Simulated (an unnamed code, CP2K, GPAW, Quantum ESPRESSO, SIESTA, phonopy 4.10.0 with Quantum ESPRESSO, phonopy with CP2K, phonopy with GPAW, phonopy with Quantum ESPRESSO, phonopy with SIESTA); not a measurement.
# ScB3 (Pm-3m): frozen phonons in the unit cell

Is this structure of ScB3 (Pm-3m) stable at the zone centre, and do the programs agree?

Main program and level: Quantum ESPRESSO 7.5; DFT PBE, plane waves, GBRV ultrasoft pseudopotentials (first level).

The structure was built from a prototype and need not be the compound's stable phase.

## Step 1: Starting point

Symmetry: Pm-3m, No. 221, cubic system. The conventional cell has a = 3.644 Å, b = 3.644 Å, c = 3.644 Å, α = 90.00°, β = 90.00°, γ = 90.00°. Nearest to Sc lie 12 B at 2.58 Å. B has 4 Sc at 2.58 Å and 8 B at 2.58 Å nearest. Farther neighbours are not listed.

Coordinates:

```cif
data_structure
_symmetry_space_group_name_H-M 'P 1'
_symmetry_Int_Tables_number 1
_cell_length_a 3.6443
_cell_length_b 3.6443
_cell_length_c 3.6443
_cell_angle_alpha 90.000
_cell_angle_beta 90.000
_cell_angle_gamma 90.000
_cell_volume 48.40
loop_
_atom_site_label
_atom_site_type_symbol
_atom_site_fract_x
_atom_site_fract_y
_atom_site_fract_z
_atom_site_occupancy
Sc1 Sc 0.00000 0.00000 0.00000 1
B2 B 0.00000 0.50000 0.50000 1
B3 B 0.50000 0.00000 0.50000 1
B4 B 0.50000 0.50000 0.00000 1
```

## Step 2: A first look

A cheap run with smearing and empty bands tells whether the crystal has a gap, which sets the smearing width and the k meshes later on.

This step: DFT PBE, scalar-relativistic, plane waves, PAW; PAW set soft_1 (unnamed code).

input.yaml reads:

```yaml
crystal:
  lattice:
    - [3.64433, 0.0, 0.0]
    - [0.0, 3.64433, 0.0]
    - [0.0, 0.0, 3.64433]
  atoms:
    - { symbol: Sc, position: [0.0, 0.0, 0.0] }
    - { symbol: B, position: [0.0, 0.5, 0.5] }
    - { symbol: B, position: [0.5, 0.0, 0.5] }
    - { symbol: B, position: [0.5, 0.5, 0.0] }
kpoints:
  mp_grid: { grid: [6, 6, 6] }
hamiltonian:
  xc: pbe
  pseudopotentials: { kind: paw, paw: { folder: soft_1 } }
scf:
  occupations: { method: gaussian, width: 0.1 }
output:
  forces: true
  stress: true
  eigenvalues: true
```

Run with:

```console
$ dft run input.yaml --threads 4 --pin off --max-ram 9216MiB --backend cpu --events-out ev --progress --plain --runs-dir out
```

Numbers of over 12 decimals in the logs are rounded to 6 here.

The program printed:

```text
Engine: dft, aarch64-unknown-linux-gnu
Pseudopotentials: kind: paw
Pseudopotential: Sc, paw, valence charge 11, recommended cutoff 420 eV (normal), soft_1/Sc.paw
Pseudopotential: B, paw, valence charge 3, recommended cutoff 420 eV (normal), soft_1/B.paw
Functional definition: PBE
  parameter kappa = 0.804
  parameter beta = 0.066725
  exchange = pbe_x(kappa = kappa, mu = beta*pi^2/3)
  correlation = pbe_c(beta = beta)
Crystal: 4 atoms, lattice volume = 48.401 Å³
Basis set: ecut = 420 eV, 949 PW (Γ), exchange–correlation on 50×50×50 points (8 copies of the dense FFT grid, shifted against one another)
Bands: 14, of which v1, the nominal top of the filled ones, is band 10 counted from 1 (9 counted from 0)
Symmetry: 48 space group operations
Space group: Pm-3m (ITA 221), of the structure as read, at distance tolerance 3.6e-5 Å
k-points: 20 of 216
Non-local potential: Sc, projectors of the file, l = 0: 3, l = 1: 2, l = 2: 3, l = 3: 1
[...]
E_smearing   = -0.003693  (= −TS)
  E_closure    = 0.000000  (closes the sum)
  Σ components = -2600.144363   (vs F -2600.144363, Δ=0.00e0)
--- Forces (eV/Å), atoms counted from 1 ---
  atom   1  Sc    -0.00000000    -0.00000000     0.00000000
  atom   2  B      0.00000000     0.00000000     0.00000000
  atom   3  B      0.00000000    -0.00000000     0.00000000
  atom   4  B      0.00000000     0.00000000     0.00000000
  max |Σ_I F_I| component: 2.96e-30 eV/Å
--- Stress (GPa, compression-positive) ---
      -26.037193       0.000000       0.000000
        0.000000     -26.037193       0.000000
        0.000000       0.000000     -26.037193
  P = ⅓ Tr σ = -26.0372 GPa (-260.372 kbar)
--- Band table (eV; the first three rows and the last of 20) ---
  k-point 0: bands = [... 6 lower, 5.5995, 6.5393, 6.5393, 6.5393, 11.6632, 11.6632, 11.6632, 12.0478]
  k-point 1: bands = [... 6 lower, 5.8170, 6.5775, 6.5775, 7.9293, 10.5956, 10.5956, 10.7054, 11.7101]
  k-point 2: bands = [... 6 lower, 6.4602, 6.6290, 6.6290, 9.0115, 9.6526, 9.9726, 9.9726, 11.8070]
  k-point 19: bands = [... 6 lower, 3.0746, 4.0536, 5.6720, 5.6720, 5.6720, 12.7238, 12.7238, 14.0948]
[key lines of the parts left out:]
SCF converged after 7 iterations
Free energy (F): -2600.144363 eV
Fermi energy:    8.672499 eV
```

The job ended after 0.99 s (4 threads of Arm Neoverse V1, shared host; peak memory 0.3 GiB; 1.8 s of CPU time).

Numbers from this step:

```
pressure          : -26.04 GPa
volume per atom   : 12.10 Å³
gap on the k-mesh : 0 eV
```

No gap opens on this mesh, so smearing is kept; the start stands at -26 GPa.

## Step 3: The level's own cell, Quantum ESPRESSO PBE

A level has its own equilibrium cell, which is sought here; levels that aren't relaxed below take the first one's cell. Plane waves with GBRV ultrasoft potentials: the basis doesn't move with the atoms and converges with the cutoff.

This step: DFT PBE, plane waves, GBRV ultrasoft pseudopotentials (Quantum ESPRESSO 7.5).

relax.py reads:

```python
import os
import numpy as np
from ase.io import read, write
from ase.calculators.espresso import Espresso, EspressoProfile
from ase.constraints import FixSymmetry
from ase.optimize import BFGS
from ase.filters import FrechetCellFilter

def calculator(label):
    return Espresso(profile=EspressoProfile(command='mpirun -n 4 pw.x -nk 4', pseudo_dir=os.path.abspath('pseudo')), directory=label,
                    pseudopotentials={'Sc': 'Sc.upf', 'B': 'B.upf'}, kpts=(12, 12, 12),
                    input_data=dict(ecutwfc=54.0, ecutrho=324.0, occupations='smearing', smearing='fd', degauss=0.00735, conv_thr=1e-10,
                                    mixing_beta=0.7, electron_maxstep=200, tprnfor=True, tstress=True))

atoms = read('POSCAR')
atoms.set_constraint(FixSymmetry(atoms, symprec=1e-3))
atoms.calc = calculator('relax')
opt = BFGS(FrechetCellFilter(atoms), trajectory='relax.traj')
if not opt.run(fmax=0.002, steps=80):
    raise RuntimeError('relaxation not converged')
print('cell', atoms.cell.cellpar().round(4), 'volume per atom', round(atoms.get_volume() / len(atoms), 4))
```

POSCAR reads:

```
Sc B 
 1.0000000000000000
     3.6443300000000001    0.0000000000000000    0.0000000000000000
     0.0000000000000000    3.6443300000000001    0.0000000000000000
     0.0000000000000000    0.0000000000000000    3.6443300000000001
 Sc  B  
   1   3
Direct
  0.0000000000000000  0.0000000000000000  0.0000000000000000
  0.0000000000000000  0.5000000000000000  0.5000000000000000
  0.5000000000000000  0.0000000000000000  0.5000000000000000
  0.5000000000000000  0.5000000000000000  0.0000000000000000
```

Run with:

```console
$ python relax.py
```

The program printed:

```text
[clock times left out]
Step          Energy          fmax
BFGS:    0    -1540.869256        2.006215
BFGS:    1    -1541.036885        1.904323
BFGS:    2    -1541.921246        0.988875
BFGS:    3    -1542.113497        0.419372
BFGS:    4    -1542.146839        0.051197
BFGS:    5    -1542.147243        0.001978
cell [ 3.3177  3.3177  3.3177 90.     90.     90.    ] volume per atom 9.1297
```

Relaxation path:

```tsv
step	energy less that of the first step (eV)	volume (Å³)
1	0.0000	48.40
2	-0.1676	47.37
3	-1.0520	40.77
4	-1.2442	35.09
5	-1.2776	36.70
6	-1.2780	36.52
```

```tsv
conventional cell, symmetrised	before	after	change
a (Å)	3.644	3.318	-9.0 %
b (Å)	3.644	3.318	-9.0 %
c (Å)	3.644	3.318	-9.0 %
volume (Å³/atom)	12.10	9.13	-24.5 %
```

Final coordinates:

```
Sc B
1.0
     3.31772    0.00000    0.00000
     0.00000    3.31772    0.00000
     0.00000    0.00000    3.31772
Sc B
1 3
Direct
  0.00000 0.00000 0.00000
  0.00000 0.50000 0.50000
  0.50000 0.00000 0.50000
  0.50000 0.50000 0.00000
```

Worked out from the results:

| Property | Result |
| --- | --- |
| volume per atom | 9.130 Å³ |

The cutoff is raised for this step, since the stress converges more slowly than the forces and a low one would shrink the cell.

## Step 4: Displaced cells, Quantum ESPRESSO PBE (own cell)

At the zone centre all cells move alike, so single atoms of the unit cell are moved, by 0.02 Å along the few directions that symmetry leaves unlike.

forces.py reads:

```python
import os
import numpy as np
from ase.io import read, write
from ase.calculators.espresso import Espresso, EspressoProfile
from glob import glob

def calculator(label):
    return Espresso(profile=EspressoProfile(command='mpirun -n 4 pw.x -nk 4', pseudo_dir=os.path.abspath('pseudo')), directory=label,
                    pseudopotentials={'Sc': 'Sc.upf', 'B': 'B.upf'}, kpts=(12, 12, 12),
                    input_data=dict(ecutwfc=40.0, ecutrho=240.0, occupations='smearing', smearing='fd', degauss=0.00735, conv_thr=1e-10,
                                    mixing_beta=0.7, electron_maxstep=200, tprnfor=True, tstress=False))

forces = []
for name in sorted(glob('POSCAR-*')):
    atoms = read(name, format='vasp')
    atoms.calc = calculator(name.replace('POSCAR', 'disp'))
    forces.append(atoms.get_forces())
    print(name, 'energy', round(atoms.get_potential_energy(), 6), 'eV  largest force', round(float(abs(forces[-1]).max()), 5), 'eV/A', flush=True)
np.save('forces.npy', np.array(forces))
```

POSCAR reads:

```
Sc B 
 1.0000000000000000
     3.3177184999999985    0.0000000000000000    0.0000000000000000
     0.0000000000000000    3.3177184999999985    0.0000000000000000
     0.0000000000000000    0.0000000000000000    3.3177184999999985
 Sc  B  
   1   3
Direct
  0.0000000000000000  0.0000000000000000  0.0000000000000000
  0.0000000000000000  0.4999999999999999  0.4999999999999999
  0.4999999999999999  0.0000000000000000  0.4999999999999999
  0.4999999999999999  0.4999999999999999  0.0000000000000000
```

displace.py reads:

```python
import phonopy
from phonopy.interface.calculator import read_crystal_structure, write_supercells_with_displacements

cell, info = read_crystal_structure('POSCAR', interface_mode='vasp')
ph = phonopy.Phonopy(cell, supercell_matrix=[1, 1, 1], primitive_matrix='P')
ph.generate_displacements(distance=0.02)
write_supercells_with_displacements('vasp', ph.supercell, ph.supercells_with_displacements)
ph.save('phonopy_disp.yaml')
print(len(ph.supercells_with_displacements), 'displaced supercells of', len(ph.supercell), 'atoms')
```

Run with:

```console
$ python displace.py
$ python forces.py
```

The program printed:

```text
POSCAR-001 energy -1542.133769 eV  largest force 0.46264 eV/A
POSCAR-002 energy -1542.138244 eV  largest force 0.15357 eV/A
```

The largest force components lie between 0.15 and 0.46 eV/Å. The forces are taken at 40 Ry, well under the cutoff of the relaxation, so they carry a larger basis error.

## Step 5: From forces to phonons, Quantum ESPRESSO PBE (own cell)

Forces over shifts give the constants, symmetry fills in the rest, and the drift of the forces is removed so that the acoustic modes vanish at Γ.

phonons.py reads:

```python
import numpy as np
import phonopy

ph = phonopy.load('phonopy_disp.yaml', produce_fc=False, is_nac=False)
f = np.load('forces.npy')
ph.forces = f - f.mean(axis=1, keepdims=True)
ph.produce_force_constants()
ph.symmetrize_force_constants()
ph.run_qpoints([[0, 0, 0]])
print('THz', np.round(ph.qpoints.frequencies[0], 3))
ph.set_irreps([0, 0, 0], degeneracy_tolerance=0.05)
ph.show_irreps()
```

Run with:

```console
$ python phonons.py
```

The program printed:

```text
THz [-12.394 -12.394 -12.394  -0.     -0.      0.     11.281  11.281  11.281
  18.411  18.411  18.411]

-------------------------------
  Irreducible representations
-------------------------------
q-point: [0. 0. 0.]
Point group: m-3m
Point group at q-point: m-3m

Original rotation matrices:

     1         2         3         4         5         6
 --------  --------  --------  --------  --------  --------
  1  0  0  -1  0  0   0 -1  0   0  1  0  -1  0  0   1  0  0
  0  1  0   0 -1  0   1  0  0  -1  0  0   0 -1  0   0  1  0
  0  0  1   0  0 -1   0  0  1   0  0 -1   0  0  1   0  0 -1

     7         8         9        10        11        12
 --------  --------  --------  --------  --------  --------
  0  1  0   0 -1  0   1  0  0  -1  0  0   0 -1  0   0  1  0
 -1  0  0   1  0  0   0 -1  0   0  1  0  -1  0  0   1  0  0
  0  0  1   0  0 -1   0  0 -1   0  0  1   0  0 -1   0  0  1

    13        14        15        16        17        18
 --------  --------  --------  --------  --------  --------
 -1  0  0   1  0  0   0  1  0   0 -1  0   0  0  1   0  0 -1
  0  1  0   0 -1  0   1  0  0  -1  0  0   1  0  0  -1  0  0
  0  0 -1   0  0  1   0  0 -1   0  0  1   0  1  0   0 -1  0

    19        20        21        22        23        24
 --------  --------  --------  --------  --------  --------
  0  0  1   0  0 -1   0  0  1   0  0 -1   0  0  1   0  0 -1
  0 -1  0   0  1  0  -1  0  0   1  0  0   0  1  0   0 -1  0
  1  0  0  -1  0  0   0 -1  0   0  1  0  -1  0  0   1  0  0

    25        26        27        28        29        30
 --------  --------  --------  --------  --------  --------
  0  0 -1   0  0  1   0  0 -1   0  0  1   0  0 -1   0  0  1
  1  0  0  -1  0  0   0 -1  0   0  1  0  -1  0  0   1  0  0
  0 -1  0   0  1  0  -1  0  0   1  0  0   0  1  0   0 -1  0

    31        32        33        34        35        36
 --------  --------  --------  --------  --------  --------
  0  0 -1   0  0  1   0  1  0   0 -1  0   1  0  0  -1  0  0
[...]
37        38        39        40        41        42
 --------  --------  --------  --------  --------  --------
[...]
43        44        45        46        47        48
 --------  --------  --------  --------  --------  --------
[...]
Transformation matrix:

 1.000  0.000  0.000
 0.000  1.000  0.000
 0.000  0.000  1.000

Rotation matrices after transformation matrix:

     E         i        C4        S4       C4^2       sgh
 --------  --------  --------  --------  --------  --------
[...]
C4        S4       C4^2       sgh       C2        sgd
 --------  --------  --------  --------  --------  --------
[...]
C4^2       sgh       C2        sgd       C3        S6
 --------  --------  --------  --------  --------  --------
[...]
C2        sgd       C3        S6        C4        S4
 --------  --------  --------  --------  --------  --------
[...]
C3        S6        C2        sgd       C3        S6
 --------  --------  --------  --------  --------  --------
[...]
C4        S4        C3        S6        C4        S4
 --------  --------  --------  --------  --------  --------
[...]
0  1  0   0 -1  0   0  0  1   0  0 -1   0  0  1   0  0 -1
  1  0  0  -1  0  0   1  0  0  -1  0  0   0 -1  0   0  1  0

    C3        S6        C2        sgd       C3        S6
 --------  --------  --------  --------  --------  --------
  0 -1  0   0  1  0  -1  0  0   1  0  0   0 -1  0   0  1  0
  0  0  1   0  0 -1   0  0  1   0  0 -1   0  0 -1   0  0  1
 -1  0  0   1  0  0   0  1  0   0 -1  0   1  0  0  -1  0  0

    C2        sgd       C3        S6        C4        S4
 --------  --------  --------  --------  --------  --------
 -1  0  0   1  0  0   0  1  0   0 -1  0   1  0  0  -1  0  0
  0  0 -1   0  0  1   0  0 -1   0  0  1   0  0 -1   0  0  1
  0 -1  0   0  1  0  -1  0  0   1  0  0   0  1  0   0 -1  0

Character table:

  1 ( -12.394): T1u
    ( 3,   0.0) ( 3, 180.0) ( 1,   0.0) ( 1, 180.0) ( 1, 180.0) ( 1,   0.0)
    ( 1,   0.0) ( 1, 180.0) ( 1, 180.0) ( 1,   0.0) ( 1, 180.0) ( 1,   0.0)
    ( 1, 180.0) ( 1,   0.0) ( 1, 180.0) ( 1,   0.0) ( 0,   0.0) ( 0,   0.0)
    ( 1, 180.0) ( 1,   0.0) ( 0,   0.0) ( 0,   0.0) ( 1,   0.0) ( 1, 180.0)
    ( 0,   0.0) ( 0,   0.0) ( 1, 180.0) ( 1,   0.0) ( 0,   0.0) ( 0,   0.0)
    ( 1,   0.0) ( 1, 180.0) ( 0,   0.0) ( 0,   0.0) ( 1,   0.0) ( 1, 180.0)
    ( 0,   0.0) ( 0,   0.0) ( 1, 180.0) ( 1,   0.0) ( 0,   0.0) ( 0,   0.0)
    ( 1, 180.0) ( 1,   0.0) ( 0,   0.0) ( 0,   0.0) ( 1,   0.0) ( 1, 180.0)

  4 (  -0.000): T1u
    ( 3,   0.0) ( 3, 180.0) ( 1,   0.0) ( 1, 180.0) ( 1, 180.0) ( 1,   0.0)
    ( 1,   0.0) ( 1, 180.0) ( 1, 180.0) ( 1,   0.0) ( 1, 180.0) ( 1,   0.0)
    ( 1, 180.0) ( 1,   0.0) ( 1, 180.0) ( 1,   0.0) ( 0,   0.0) ( 0,   0.0)
    ( 1, 180.0) ( 1,   0.0) ( 0,   0.0) ( 0,   0.0) ( 1,   0.0) ( 1, 180.0)
    ( 0,   0.0) ( 0,   0.0) ( 1, 180.0) ( 1,   0.0) ( 0,   0.0) ( 0,   0.0)
    ( 1,   0.0) ( 1, 180.0) ( 0,   0.0) ( 0,   0.0) ( 1,   0.0) ( 1, 180.0)
    ( 0,   0.0) ( 0,   0.0) ( 1, 180.0) ( 1,   0.0) ( 0,   0.0) ( 0,   0.0)
    ( 1, 180.0) ( 1,   0.0) ( 0,   0.0) ( 0,   0.0) ( 1,   0.0) ( 1, 180.0)

  7 (  11.281): T2u
[...]
10 (  18.411): T1u
    ( 3,   0.0) ( 3, 180.0) ( 1,   0.0) ( 1, 180.0) ( 1, 180.0) ( 1,   0.0)
    ( 1,   0.0) ( 1, 180.0) ( 1, 180.0) ( 1,   0.0) ( 1, 180.0) ( 1,   0.0)
    ( 1, 180.0) ( 1,   0.0) ( 1, 180.0) ( 1,   0.0) ( 0,   0.0) ( 0,   0.0)
    ( 1, 180.0) ( 1,   0.0) ( 0,   0.0) ( 0,   0.0) ( 1,   0.0) ( 1, 180.0)
    ( 0,   0.0) ( 0,   0.0) ( 1, 180.0) ( 1,   0.0) ( 0,   0.0) ( 0,   0.0)
    ( 1,   0.0) ( 1, 180.0) ( 0,   0.0) ( 0,   0.0) ( 1,   0.0) ( 1, 180.0)
    ( 0,   0.0) ( 0,   0.0) ( 1, 180.0) ( 1,   0.0) ( 0,   0.0) ( 0,   0.0)
    ( 1, 180.0) ( 1,   0.0) ( 0,   0.0) ( 0,   0.0) ( 1,   0.0) ( 1, 180.0)
```

Numbers from this step:

```
highest optical zone-centre mode (no LO-TO term) : 614.1 cm⁻¹
lowest optical zone-centre mode                  : -413.4 cm⁻¹
```

No LO-TO term; unit eigenvectors of the mass-weighted matrix. The modes at Γ (shares of kinetic energy by element, %) (negative means imaginary):

```tsv
mode	frequency (cm⁻¹)	symmetry	Sc %	B %
1	-413.4	T1u	3	97
2	-413.4	T1u	3	97
3	-413.4	T1u	3	97
4	0.0	T1u	58	42
5	0.0	T1u	58	42
6	0.0	T1u	58	42
7	376.3	T2u	0	100
8	376.3	T2u	0	100
9	376.3	T2u	0	100
10	614.1	T1u	39	61
11	614.1	T1u	39	61
12	614.1	T1u	39	61
```

Displacements in mode 1 (-413.4 cm⁻¹), the largest set to 1:
```
Sc1 -0.10  0.00  0.00
B2   1.00  0.01  0.00
B3  -0.29 -0.02  0.00
B4  -0.29  0.01 -0.01
```

Displacements in mode 8 (376.3 cm⁻¹), the largest set to 1:
```
Sc1  0.00  0.00  0.00
B2   0.00  0.00 -0.81
B3   1.00  0.00  0.81
B4  -1.00  0.00  0.00
```

The lowest optical mode at Γ is imaginary, 413i cm⁻¹.

## Step 6: The level's own cell, GPAW PBE

A level has its own equilibrium cell, which is sought here; levels that aren't relaxed below take the first one's cell. Plane waves don't move with the atoms and converge with the cutoff; the PAW setups add fixed atomic parts.

This step: DFT PBE, scalar-relativistic, plane waves, GPAW PAW setups (GPAW 26.7.0).

relax.py reads:

```python
import os
import numpy as np
from ase.io import read, write
from gpaw import GPAW, PW, FermiDirac
from ase.constraints import FixSymmetry
from ase.optimize import BFGS
from ase.filters import FrechetCellFilter

def calculator(label):
    return GPAW(mode=PW(850), xc='PBE', kpts={'size': (12, 12, 12), 'gamma': True}, occupations=FermiDirac(0.1),
                convergence={'forces': 1e-4, 'density': 1e-7}, maxiter=200, txt=label + '.txt')

atoms = read('POSCAR')
atoms.set_constraint(FixSymmetry(atoms, symprec=1e-3))
atoms.calc = calculator('relax')
opt = BFGS(FrechetCellFilter(atoms), trajectory='relax.traj')
if not opt.run(fmax=0.002, steps=80):
    raise RuntimeError('relaxation not converged')
print('cell', atoms.cell.cellpar().round(4), 'volume per atom', round(atoms.get_volume() / len(atoms), 4))
```

POSCAR is that of step 4.

Run with:

```console
$ mpirun -n 4 gpaw python relax.py
```

The program printed:

```text
[clock times left out]
Step          Energy          fmax
BFGS:    0      -22.671173        0.013112
BFGS:    1      -22.671166        0.011685
BFGS:    2      -22.671150        0.000072
cell [ 3.3163  3.3163  3.3163 90.     90.     90.    ] volume per atom 9.118
cell [ 3.3163  3.3163  3.3163 90.     90.     90.    ] volume per atom 9.118
cell [ 3.3163  3.3163  3.3163 90.     90.     90.    ] volume per atom 9.118
cell [ 3.3163  3.3163  3.3163 90.     90.     90.    ] volume per atom 9.118
```

Little changed from the start: no atom moved by 0.005 Å and no cell edge by 0.1 %.

Worked out from the results:

```
volume per atom : 9.118 Å³
```

Its volume is 0.1 % below that of the first level. The cutoff is raised for this step, since the stress converges more slowly than the forces and a low one would shrink the cell.

## Step 7: Forces on displaced atoms, GPAW PBE (own cell)

forces.py reads:

```python
import os
import numpy as np
from ase.io import read, write
from gpaw import GPAW, PW, FermiDirac
from glob import glob
from ase.parallel import parprint, world

def calculator(label):
    return GPAW(mode=PW(650), xc='PBE', kpts={'size': (12, 12, 12), 'gamma': True}, occupations=FermiDirac(0.1),
                convergence={'forces': 1e-4, 'density': 1e-7}, maxiter=200, txt=label + '.txt')

forces = []
for name in sorted(glob('POSCAR-*')):
    atoms = read(name, format='vasp')
    atoms.calc = calculator(name.replace('POSCAR', 'disp'))
    forces.append(atoms.get_forces())
    parprint(name, 'energy', round(atoms.get_potential_energy(), 6), 'eV  largest force', round(float(abs(forces[-1]).max()), 5), 'eV/A', flush=True)
if world.rank == 0:
    np.save('forces.npy', np.array(forces))
```

POSCAR reads:

```
Sc B 
 1.0000000000000000
     3.3162913000000014    0.0000000000000000    0.0000000000000000
     0.0000000000000000    3.3162913000000014    0.0000000000000000
     0.0000000000000000    0.0000000000000000    3.3162913000000014
 Sc  B  
   1   3
Direct
  0.0000000000000000  0.0000000000000000  0.0000000000000000
  0.0000000000000000  0.5000000000000000  0.5000000000000000
  0.5000000000000000  0.0000000000000000  0.5000000000000000
  0.5000000000000000  0.5000000000000000  0.0000000000000000
```

displace.py is that of step 4.

Run with:

```console
$ python displace.py
$ mpirun -n 4 gpaw python forces.py
```

The program printed:

```text
POSCAR-001 energy -22.630907 eV  largest force 0.46613 eV/A
POSCAR-002 energy -22.635382 eV  largest force 0.15507 eV/A
```

Worked out from the results:

| Quantity | Value |
| --- | --- |
| net force left over, by displaced cell | 0, 0 eV/Å |

The largest force components lie between 0.16 and 0.47 eV/Å. The forces are taken at 650 eV, well under the cutoff of the relaxation, so they carry a larger basis error.

[end of part 1 of 3]

[Host names and launcher messages were left out of these logs when they were recorded.]

[Logs are printed without paths, hosts, clocks, repeated set-up lines and the standing remarks that a program may print on its own settings, such as how far it seeks lower states.]

[Hosts, paths, dates, database ids (printed as entryN), source tags and the programs' standing remarks are cut or masked in the printed files.]
